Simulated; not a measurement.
**What other settings do to the phonons of (KF)1(LiCl)2 [001] superlattice, started as rocksalt type**

Wanted: the effect of changed and faulty phonon settings on (KF)1(LiCl)2 [001] superlattice, started as rocksalt type.

Main program and level: unnamed code; DFT PBE, scalar-relativistic, plane waves, PAW.

The structure was built from a prototype and need not be the compound's stable phase.

### 1. Starting point

The structure is tetragonal, space group I4/mmm (No. 139). Conventional cell: a = 3.633 Å, b = 3.633 Å, c = 18.005 Å, α = 90.00°, β = 90.00°, γ = 90.00°. Cl has 5 Li at 2.50 to 2.57 Å and 1 K at 3.20 Å nearest. Nearest to F lie 4 K at 2.57 Å. Nearest to K lie 4 F at 2.57 Å and 2 Cl at 3.20 Å. Nearest to Li lie 5 Cl at 2.50 to 2.57 Å. Farther neighbours and most contacts between anions are not listed.

### 2. Modes at Γ

The cell comes from relaxations at this level that are not shown. The zone centre is the only wavevector solved here; it holds the modes that light can see, as far as symmetry allows. The response to a homogeneous field gives the Born charges and the dielectric tensor, and its change with displacement the Raman tensors.

The input, input.yaml:

```yaml
crystal:
  lattice:
    - [2.5690737821, 2.5690737821, 0.0]
    - [-2.5690737821, 2.5690737821, 0.0]
    - [2.5690737821, 0.0, 9.0025597777]
  atoms:
    - { symbol: Cl, position: [0.8223672624, 0.1776327376, 0.3552654752] }
    - { symbol: Cl, position: [0.1776327376, 0.8223672624, 0.6447345248] }
    - { symbol: F, position: [0.5, 0.5, 0.0] }
    - { symbol: K, position: [0.0, 0.0, 0.0] }
    - { symbol: Li, position: [0.3162586919, 0.6837413081, 0.3674826162] }
    - { symbol: Li, position: [0.6837413081, 0.3162586919, 0.6325173838] }
kpoints:
  mp_grid: { grid: [8, 8, 8] }
hamiltonian:
  xc: pbe
scf:
  occupations: { method: fixed }
output:
  eigenvalues: true
phonons:
  method: dfpt
  dielectric: true
  rigid_motions: translations
  raman: true
```

Launch:

```bash
dft run input.yaml --threads 4 --pin off --max-ram 14336MiB --backend cpu --events-out ev --progress --plain --runs-dir out
```

Numbers of over 12 decimals in the logs are rounded to 6 here.

Output:

```text
Warning: crystal.symmetry: narrowed to the stabiliser of the run's FFT grids — unitary ops 16 → 4. A phonons.method: dfpt run fills in the rows of the dynamical matrix that it does not solve by its symmetry operations, which is exact only for operations that map its FFT grids onto themselves: filled in by any other, the frequencies could depend on the order in which like atoms are typed, or, by more than the grids' own error, on where the crystal sits among the grids' points. Excluded: 12 operations. The run can therefore solve more perturbations, solve them on more k-points, or both, and cost more. [rest of the remark cut]
Engine: dft, aarch64-unknown-linux-gnu
Pseudopotentials: kind: paw
Pseudopotential: Cl, paw, valence charge 7, recommended cutoff 420 eV (normal), Cl.paw
Pseudopotential: F, paw, valence charge 7, recommended cutoff 420 eV (normal), F.paw
Pseudopotential: K, paw, valence charge 9, recommended cutoff 420 eV (normal), K.paw
Pseudopotential: Li, paw, valence charge 3, recommended cutoff 420 eV (normal), Li.paw
Functional definition: PBE
  parameter kappa = 0.804
  parameter beta = 0.066725
  exchange = pbe_x(kappa = kappa, mu = beta*pi^2/3)
  correlation = pbe_c(beta = beta)
Crystal: 6 atoms, lattice volume = 118.836 Å³
Basis set: ecut = 420 eV, 2331 PW (Γ), exchange–correlation on 50×50×128 points (8 copies of the dense FFT grid, shifted against one another)
Bands: 24, of which v1, the nominal top of the filled ones, is band 18 counted from 1 (17 counted from 0)
Symmetry: 16 space group operations
k-points: 260 of 512 (irreducible under 1 space group operation, time reversal used)
Non-local potential: Cl, projectors of the file, l = 0: 2, l = 1: 2, l = 2: 2
Non-local potential: F, projectors of the file, l = 0: 2, l = 1: 2, l = 2: 1
Non-local potential: K, projectors of the file, l = 0: 3, l = 1: 2, l = 2: 2
Non-local potential: Li, projectors of the file, l = 0: 3, l = 1: 2, l = 2: 1
PAW form: soft (Blöchl's): semilocal exchange-correlation on the pseudo side does not see the compensation charge
PAW one-centre angular grid: Cl, 110 points (default); XC on 64 Gauss nodes
PAW one-centre angular grid: F, 110 points (default); XC on 64 Gauss nodes
PAW one-centre angular grid: K, 110 points (default); XC on 64 Gauss nodes
PAW one-centre angular grid: Li, 110 points (default); XC on 64 Gauss nodes
Initial density: superposition of atomic densities (neutral atoms: chi_scale 0, normalization atom), corrected by the library's trained network
Initial wavefunctions: pseudopotential atomic-orbital guess
Functional: x = pbe(κ = 0.804, μ = 0.219515), c = pbe(β = 0.066725)
SCF iter   1: F=—  HF=-4924.162569 eV  |F-HF|=—  |Δ(HF+E_count)|=         —  Δρ=2.42e-3  dr2=1.53e-2  ethr=1.77e-3  ⟨swp⟩=5.0  Hψ=25381  notcnv=0  defer=1034
preconditioner: auto → Resta (q_TF=auto, 2.236 Å⁻¹)  ε∞=2.8  [insulator: Δε(μ)=4.806 eV  Ē_g=13.791 eV  n_scr=22 (ndim 8)  ℏωp=18.7 eV  f_vac=0.088  ε∞_Penn≈2.8]
SCF iter   2: F=—  HF=-4924.157274 eV  |F-HF|=—  |Δ(HF+E_count)|=   5.30e-3  Δρ=1.46e-3  dr2=3.45e-3  ethr=4.25e-5  ⟨swp⟩=2.0  Hψ=12743  notcnv=0  defer=1040
SCF iter   3: F=—  HF=-4924.156180 eV  |F-HF|=—  |Δ(HF+E_count)|=   1.09e-3  Δρ=4.33e-4  dr2=1.39e-3  ethr=9.58e-6  ⟨swp⟩=2.0  Hψ=10210  notcnv=0  defer=1040
SCF iter   4: F=—  HF=-4924.155450 eV  |F-HF|=—  |Δ(HF+E_count)|=   7.30e-4  Δρ=2.15e-4  dr2=9.09e-5  ethr=3.86e-6  ⟨swp⟩=2.4  Hψ=8320  notcnv=0  defer=1040
SCF iter   5: F=—  HF=-4924.155429 eV  |F-HF|=—  |Δ(HF+E_count)|=   2.09e-5  Δρ=7.32e-5  dr2=7.18e-6  ethr=2.52e-7  ⟨swp⟩=2.0  Hψ=9682  notcnv=0  defer=964
SCF iter   6: F=—  HF=-4924.155436 eV  |F-HF|=—  |Δ(HF+E_count)|=   6.42e-6  Δρ=1.03e-5  dr2=1.52e-7  ethr=1.99e-8  ⟨swp⟩=2.1  Hψ=8072  notcnv=0  defer=564
SCF iter   7: F=—  HF=-4924.155434 eV  |F-HF|=—  |Δ(HF+E_count)|=   1.81e-6  Δρ=2.61e-6  dr2=9.98e-9  ethr=4.22e-10  ⟨swp⟩=2.0  Hψ=8555  notcnv=0  defer=458
SCF iter   8: F=—  HF=-4924.155434 eV  |F-HF|=—  |Δ(HF+E_count)|=   1.11e-8  Δρ=6.27e-7  dr2=5.52e-10  ethr=2.77e-11  ⟨swp⟩=2.0  Hψ=9358  notcnv=0  defer=458
SCF iter   9: F=-4924.155434 eV  HF=-4924.155434 eV  |F-HF|=4.55e-11  |Δ(HF+E_count)|=  4.89e-10  Δρ=1.41e-7  dr2=3.24e-11  ethr=1.00e-12  ⟨swp⟩=12.3  Hψ=40090  notcnv=0
SCF 1 converged in 9 iterations: F = -4924.155434 eV  dr2 = 3.24e-11
  greatest PAW one-centre occupation: 1.000 electrons in one spin orbital (limit 2), on the Li atom at site 5 (counted from 0), in its partial waves of l = 0
NSCF: frozen V_eff on 3 k-points
DFPT response loops at Γ: preconditioner auto → Resta (q_TF=auto, 2.236 Å⁻¹)  ε∞=3.4 (no band partly filled); β = 1.00, the filter's whole step (`scf.mixing.beta` (0.50) is not read by the response loops at its default; to damp them type it under 1.00, their step now; it binds the ground state too); Broyden in place of MSR1
── the response to a field inside a basis, on 8×8×8 k-points: an SCF that follows is theirs, and a resumed run solves both again ──
Bands: 19, of which v1, the nominal top of the filled ones, is band 18 counted from 1 (17 counted from 0)
k-points: 144 of 512 (irreducible under 4 space group operations)
Initial density: handed on by an earlier stage of this run
Initial wavefunctions: pseudopotential atomic-orbital guess (no wavefunctions were taken with the density)
Eigensolver: Dense (144 Hₖ)
SCF iter   1: F=—  HF=-4924.147427 eV  |F-HF|=—  |Δ(HF+E_count)|=         —  Δρ=2.24e-4  dr2=1.40e-5  ethr=1.00e-1
preconditioner: auto → Resta (q_TF=auto, 2.236 Å⁻¹)  ε∞=3.3  [insulator: Δε(μ)=5.267 eV  Ē_g=12.413 eV  n_scr=22 (ndim 8)  ℏωp=18.7 eV  f_vac=0.091  ε∞_Penn≈3.3]
SCF iter   2: F=—  HF=-4924.147427 eV  |F-HF|=—  |Δ(HF+E_count)|=   7.98e-7  Δρ=7.97e-5  dr2=4.47e-6  ethr=3.89e-8
SCF iter   3: F=—  HF=-4924.147427 eV  |F-HF|=—  |Δ(HF+E_count)|=   1.98e-7  Δρ=4.53e-5  dr2=5.97e-7  ethr=1.24e-8
SCF iter   4: F=—  HF=-4924.147427 eV  |F-HF|=—  |Δ(HF+E_count)|=   1.97e-7  Δρ=2.42e-6  dr2=7.25e-9  ethr=1.66e-9
SCF iter   5: F=—  HF=-4924.147427 eV  |F-HF|=—  |Δ(HF+E_count)|=   2.21e-9  Δρ=4.90e-7  dr2=6.03e-10  ethr=2.01e-11
SCF iter   6: F=-4924.147427 eV  HF=-4924.147427 eV  |F-HF|=1.09e-11  |Δ(HF+E_count)|=  1.13e-10  Δρ=1.39e-7  dr2=4.51e-11  ethr=1.68e-12
SCF 1 converged in 6 iterations: F = -4924.147427 eV  dr2 = 4.51e-11
DFPT response loops at Γ: mixed as the last ones told, above
DFPT response loops at Γ: mixed as the last ones told, above
DFPT response loops at Γ: mixed as the last ones told, above
SCF converged after 9 iterations
Free energy (F): -4924.155434 eV
Harris-Foulkes:  -4924.155434 eV  (|F-HF|=4.55e-11)
Internal energy: -4924.155434 eV  (E = F + TS)
E sigma→0 (E₀):  -4924.155434 eV
Fermi energy:    1.246981 eV
--- Per-component energies (eV) ---
  E_band       = -360.315706
  E_kinetic    = 828.643061
  E_local      = -2057.557674  (includes V_loc(G=0)·N_el)
  E_nonlocal   = 76.398736
  E_hartree    = 724.234394
  E_xc         = -453.221624
  E_vxc        = -542.115459  (∫ρ·V_xc dr)
  E_paw        = -2342.995720  (= ΣΔE_a)
  E_vpaw       = -114.155539  (= ΣTr[D̂ρ^β])
  E_aug_tail   = 0.002239  (compensation charges beyond the density's cutoff)
  E_ewald      = -1699.658845
  E_smearing   = -0.000000  (= −TS)
  E_closure    = 0.000000  (closes the sum)
  Σ components = -4924.155434   (vs F -4924.155434, Δ=0.00e0)
--- Band table (eV; the first three rows and the last of 260) ---
  k-point 0: bands = [... 14 lower, 0.2728, 0.9768, 1.2470, 1.2470, 6.3386, 8.0563, 9.3542, 9.7103, ... 2 higher]
  k-point 1: bands = [... 14 lower, 0.2725, 0.9660, 1.2469, 1.2469, 6.3941, 7.9720, 9.3343, 9.5349, ... 2 higher]
  k-point 2: bands = [... 14 lower, 0.2717, 0.9404, 1.2467, 1.2467, 6.5535, 7.7455, 9.2927, 9.3251, ... 2 higher]
  k-point 259: bands = [... 14 lower, -0.2380, 0.9805, 1.1581, 1.1606, 8.3912, 8.6561, 8.9073, 9.5079, ... 2 higher]
--- Phonons (Γ-DFPT): 12 representative perturbations + reference, on 260 of 512 k-points (Σ response iterations 44) ---
  ASR residual: 4.113e-4 → 0.000e0 eV/Å²; symmetrization residual: 5.868e-6 eV/Å²
  The last average, over the group as it would stand without the narrowing to the FFT grids, took up to 1.698e-5 eV/Å² of the zone centre's force constants
  ASR residual per site (eV/Å²): 3.12e-5 3.12e-5 1.83e-5 4.11e-4 2.49e-4 2.49e-4
  Γ frequencies (cm⁻¹): -106.22 0.00 0.00 0.00 48.29 48.29 105.14 105.14 134.47 167.22 167.22 175.27 176.26 176.26 228.56 240.39 240.39 286.65
  ε∞ (high-frequency dielectric tensor):
        2.447381     0.000000     0.000000
        0.000000     2.447381     0.000000
        0.000000     0.000000     2.319087
  softest optical mode at Γ: -106.22 cm⁻¹; the repairs (sum rule, projections) moved no ω² at Γ by more than (5.09 cm⁻¹)²
  Born effective charges Z* (e; rows j = field, columns β = displacement):
    site 0:
        -1.20080    0.00000    0.00000
        -0.00000   -1.20080   -0.00000
         0.00000   -0.00000   -0.86900
    site 1:
        -1.20080    0.00000    0.00000
        -0.00000   -1.20080    0.00000
        -0.00000    0.00000   -0.86900
    site 2:
        -1.23487    0.00000    0.00000
        -0.00000   -1.23487    0.00000
         0.00000    0.00000   -1.18072
    site 3:
         1.17442    0.00000    0.00000
        -0.00000    1.17442    0.00000
         0.00000    0.00000    1.14398
    site 4:
         1.23103    0.00000    0.00000
         0.00000    1.23103   -0.00000
         0.00000   -0.00000    0.88737
    site 5:
         1.23103    0.00000    0.00000
         0.00000    1.23103    0.00000
         0.00000    0.00000    0.88737
  Z* charge neutrality: 3.230e-5 e pre-enforcement
  k-mesh period / interband length: 29.1 Å / 1.23 Å = 23.67 at k = (0.0000, -0.5000, 0.0000), direct gap 6.806 eV — 14 or more, which is no proof of convergence
  Raman tensors (in the event stream and the table raman_tensors.tsv): an entry may err by 5.2e-3 Å², one of the second-order susceptibility by 2.1e-20 pm/V (basis, points and sum rule); their sum over the sites missed zero by 6.939e-18 Å² ahead of its enforcement
  optical modes at Γ without the LO–TO term, one row a degenerate level:
      ω (cm⁻¹)  modes    IR ((D/Å)²/amu)  static Raman (Å⁴/amu)  depolarisation
       -106.22      1             4.2215                 0.0000               —
         48.29      2             0.1214                 0.0000               —
        105.14      2             0.0000                 0.0226           0.750
        134.47      1             1.8855                 0.0000               —
        167.22      2            23.2890                 0.0000               —
        175.27      1             0.0000                 2.8676           0.265
        176.26      2             0.0000                 0.0518           0.750
        228.56      1             0.0000                 4.1069           0.088
        240.39      2             5.8255                 0.0000               —
        286.65      1             2.5763                 0.0000               —
  optical modes at Γ + LO–TO along q̂ = [1.0000, 0.0000, 0.0000]:
      ω (cm⁻¹)  modes    IR ((D/Å)²/amu)  static Raman (Å⁴/amu)  depolarisation
       -106.22      1             4.2215                 0.0000               —
         48.29      1             0.0607                 0.0000               —
         49.25      1             0.0027                 0.0000               —
        105.14      2             0.0000                 0.0226           0.750
        134.47      1             1.8855                 0.0000               —
        167.22      1            11.6445                 0.0000               —
        175.27      1             0.0000                 2.8676           0.265
        176.26      2             0.0000                 0.0518           0.750
        224.19      1             0.2483                 0.0000               —
        228.56      1             0.0000                 4.1069           0.088
        240.39      1             2.9128                 0.0000               —
        286.65      1             2.5763                 0.0000               —
        377.61      1            14.3670                 0.0000               —
  optical modes at Γ + LO–TO along q̂ = [0.0000, 1.0000, 0.0000]:
      ω (cm⁻¹)  modes    IR ((D/Å)²/amu)  static Raman (Å⁴/amu)  depolarisation
       -106.22      1             4.2215                 0.0000               —
         48.29      1             0.0607                 0.0000               —
         49.25      1             0.0027                 0.0000               —
        105.14      2             0.0000                 0.0226           0.750
        134.47      1             1.8855                 0.0000               —
        167.22      1            11.6445                 0.0000               —
        175.27      1             0.0000                 2.8676           0.265
        176.26      2             0.0000                 0.0518           0.750
        224.19      1             0.2483                 0.0000               —
        228.56      1             0.0000                 4.1069           0.088
        240.39      1             2.9128                 0.0000               —
        286.65      1             2.5763                 0.0000               —
        377.61      1            14.3670                 0.0000               —
  optical modes at Γ + LO–TO along q̂ = [0.0000, 0.0000, 1.0000]:
      ω (cm⁻¹)  modes    IR ((D/Å)²/amu)  static Raman (Å⁴/amu)  depolarisation
         48.29      2             0.1214                 0.0000               —
         57.46      1             0.5779                 0.0000               —
        105.14      2             0.0000                 0.0226           0.750
        167.22      2            23.2890                 0.0000               —
        175.27      1             0.0000                 2.8676           0.265
        176.26      2             0.0000                 0.0518           0.750
        192.62      1             2.0156                 0.0000               —
        228.56      1             0.0000                 4.1069           0.088
        240.39      2             5.8255                 0.0000               —
        340.24      1             6.0899                 0.0000               —
```

Elapsed: 12 min, on 4 threads of Arm Neoverse V2, shared host; peak memory 3.3 GiB; 46 min of CPU time.

In the SCF lines HF is the Harris–Foulkes energy and dr2 the Hartree energy of the density residual, in eV; the loop may stop once dr2 is under the threshold and the program's other checks hold. Hψ counts applications of the Hamiltonian.

This step gave:

| Property | Result |
| --- | --- |
| gap on the k-mesh | 5.092 eV |
| volume per atom | 19.81 Å³ |
| sum-rule residual before enforcement | 4.11e-4 eV/Å² |
| miss of the charge sum rule | 3.23e-5 e |
| point group | 4/mmm |
| highest optical mode at the zone centre (no LO-TO term) | 286.6 cm⁻¹ |
| lowest optical zone-centre mode | -106.2 cm⁻¹ |
| mean high-frequency dielectric constant | 2.405 |
| largest Born charge (third of the trace) | -1.217 e |
| top of the zone-centre spectrum with the field | 377.6 cm⁻¹ |

Without the LO-TO term. Patterns of degenerate modes are one choice out of their space. The modes at Γ (shares of kinetic energy by element, %) (negative means imaginary):

```tsv
mode	frequency (cm⁻¹)	symmetry	Cl %	F %	K %	Li %
1	-106.2	A2u	4	71	0	24
2	0.0	acoustic	50	13	27	10
3	0.0	acoustic	50	13	27	10
4	0.0	acoustic	50	13	27	10
5	48.3	Eu	37	17	42	4
6	48.3	Eu	37	17	42	4
7	105.1	Eg	92	0	0	8
8	105.1	Eg	92	0	0	8
9	134.5	A2u	30	1	69	0
10	167.2	Eu	13	0	0	87
11	167.2	Eu	13	0	0	87
12	175.3	A1g	95	0	0	5
13	176.3	Eg	8	0	0	92
14	176.3	Eg	8	0	0	92
15	228.6	A1g	5	0	0	95
16	240.4	Eu	0	69	31	0
17	240.4	Eu	0	69	31	0
18	286.6	A2u	17	14	4	66
```

Displacements in mode 1 (-106.2 cm⁻¹), the largest set to 1:
```
Cl1  0.00  0.00 -0.12
Cl2  0.00  0.00 -0.12
F3   0.00  0.00  1.00
K4   0.00  0.00 -0.02
Li5  0.00  0.00 -0.68
Li6  0.00  0.00 -0.68
```

Displacements in mode 8 (105.1 cm⁻¹), the largest set to 1:
```
Cl1  1.00  0.02  0.00
Cl2 -1.00 -0.02  0.00
F3   0.00  0.00  0.00
K4   0.00  0.00  0.00
Li5  0.68  0.01  0.00
Li6 -0.68 -0.01  0.00
```

Before it was imposed, the acoustic sum rule was missed by 4.1e-4 eV/Å² and the charge sum rule by 3.2e-5 e. Small misses are needed for a sound result but don't prove that mesh and cutoff are converged. The lowest optical mode is imaginary, 106.2i cm⁻¹, so the energy falls along it.

### 3. Test: Raman on, field off

The change under test: Raman on, field off. Against the base run the input also has a cap on SCF iterations.

input.yaml: that of step 2 with these lines changed.

```diff
@@ -18,2 +18,3 @@
   occupations: { method: fixed }
+  max_iter: 60
 output:
@@ -22,4 +23,3 @@
   method: dfpt
-  dielectric: true
-  rigid_motions: translations
+  dielectric: false
   raman: true
```

Output:

```text
Error: invalid value for `phonons.raman`: set without dielectric: true under method: dfpt — Raman tensors are formed of the response to a field; remove raman, or set dielectric: true
```

The job ended after 0.02 s (4 threads; peak memory 0.03 GiB).

The program refused the input before any cycle.

The program's message: “Error: invalid value for `phonons.raman`: set without dielectric: true under method: dfpt — Raman tensors are formed of the response to a field; remove raman, or set dielectric: true”

The fault put into the input: Raman tensors without the field response.

(Continued in part 2 of 2.)

[Logs are printed without paths, hosts, clocks, repeated set-up lines and the standing remarks that a program may print on its own settings, such as how far it seeks lower states.]

[Hosts, paths, dates, database ids (printed as entryN), source tags and the programs' standing remarks are cut or masked in the printed files.]
